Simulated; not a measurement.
## 1T-PtS2 under 2H-WTe2, AA: gap against applied field, fitted and tested on a withheld row

System: 1T-PtS2 under 2H-WTe2, AA, 2 S, 1 Pt, 2 Te and 1 W in the cell. Cell as run: a = 3.476, b = 3.476, c = 27.687 Å, angles 90.0, 90.0, 120.0°, 6 atoms. From the study “Stack of 1T-PtS2 under 2H-WTe2, unshifted in a perpendicular field”.

Method: plane-wave DFT, PBEsol-D3(BJ), built-in PAW; response to a field along the normal, atoms held. The program's warnings: vacuum below Fermi and xc potential rough in thin density. Semilocal functionals give gaps that are too small, and excitons are not included. The field series itself is without spin-orbit coupling.

The smaller of the gaps on the path and on the k-mesh, counted as 0 under 0.03 eV.

The table, with one value held back:

```csv
applied field (V/Å),gap (eV)
-0.25,0.6827
-0.03,0.4945
0,0.4709
0.03,0.4480
0.15,?
0.25,0.3041
```

Q: What gap should the row at applied field = 0.15 V/Å hold? Fit a suitable law to the other rows.

**Law.** A field shifts band edges to first order where they sit on different layers and to second order through mixing, so the gap is fitted as a parabola in the field. In symbols, E_g = c0 + c1 F + c2 F², with gap in eV.

**Fit.** Least squares on 5 rows gives c0 = 0.470917, c1 = -0.757453 and c2 = 0.359723.

```csv
applied field (V/Å),computed,fit,computed − fit
-0.25,0.6827,0.68276,-0.00006
-0.03,0.4945,0.49396,0.00054
0,0.4709,0.47092,-0.00002
0.03,0.4480,0.44852,-0.00052
0.25,0.3041,0.30404,0.00006
```

The linear term is -0.757 eV per V/Å and the quadratic one 0.36 eV per (V/Å)².

**Prediction.** At applied field = 0.15 V/Å the law predicts 0.36539 eV. The computed value is 0.3639 eV, 0.00149 below the prediction (0.4 % of it). The row lies between fitted rows, so this is an interpolation. The miss is 4.5 times the rms residual of the fit, 0.00034.

Wall times in the study that this comes from, which may hold more runs than are used here (PBEsol-D3(BJ), Te2PtWS2, 6 atoms, k-mesh 18×18×1, cutoff 420 eV), all on 4 threads of Intel Xeon Platinum 8488C (Sapphire Rapids), shared host:

| run | runs | wall time |
| --- | --- | --- |
| SCF, bands and DOS | 2 | 34 to 43 s each |
| SCF and bands | 4 | 27 to 29 s each |

[Logs are printed without paths, hosts, clocks, repeated set-up lines and the standing remarks that a program may print on its own settings, such as how far it seeks lower states.]

[Hosts, paths, dates, database ids (printed as entryN), source tags and the programs' standing remarks are cut or masked in the printed files.]

[Maps of the electrostatic potential energy from the program leave out the sawtooth potential of an applied field or a dipole correction, so their vacuum need not be flat; planar profiles and work functions include it.]
